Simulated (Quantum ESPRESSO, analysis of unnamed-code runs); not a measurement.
Computed results, one entry a study.

### Vibrations at C_P in AlP (F-43m) from displaced atoms (Quantum ESPRESSO)

The cell holds 32 atoms: 16 Al, 1 C and 15 P. Cell: a = 9.409 Å, b = 9.409 Å, c = 9.409 Å, α = 109.5°, β = 109.5°, γ = 109.5°. It derives from AlP. Nearest the centre at fractional (0.000, 0.000, 0.250): C17 at 0.01 Å, Al13 at 1.99 Å, Al6 at 2.00 Å, Al4 at 2.00 Å, Al1 at 2.00 Å, P30 at 3.77 Å, P28 at 3.77 Å, P29 at 3.77 Å. The cell carries charge −1.

```
method               : Quantum ESPRESSO plane-wave DFT, LDA, GBRV 1.5 LDA potentials; relaxation of all atoms of a defect supercell at fixed charge in a uniform background (and 2 further levels or steps)
program              : Quantum ESPRESSO 7.5 and analysis of the unnamed code runs 0.2.0
settings of one run  : cutoff 612.256 eV, 72 bands, valence P: 5.0, C: 4.0, Al: 3.0 e, potential kinds P: us, C: us, Al: us, LDA form PZ81
cost                 : 31 runs, 11 min in all on 4 MPI ranks of Arm Neoverse V1, shared host (the runs of this entry)
notes                : The cell carries charge −1 in a uniform background. The program’s warnings: negative rho. Limits: harmonic modes at zero temperature, one cell at the zone centre, and LDA’s own bond lengths, which move frequencies by a few per cent; hydrogen in a bridge or a short hydrogen bond is strongly anharmonic, and modes on the outer displaced atoms depend on the cut.
atoms displaced      : 5
highest modes        : 628 (3 modes), 418, 320 (5 modes), 287 (3 modes) cm⁻¹
highest mode lies on : C17, share 0.82
```

The highest mode lies at 628 cm⁻¹, with a share of 0.82 on C17. In the relaxed cell the nearest neighbours of C17 are Al4 at 2.00 Å, Al13 at 2.00 Å and Al6 at 2.00 Å.

[Logs are printed without paths, hosts, clocks, repeated set-up lines and the standing remarks that a program may print on its own settings, such as how far it seeks lower states.]

[Hosts, paths, dates, database ids (printed as entryN), source tags and the programs' standing remarks are cut or masked in the printed files.]
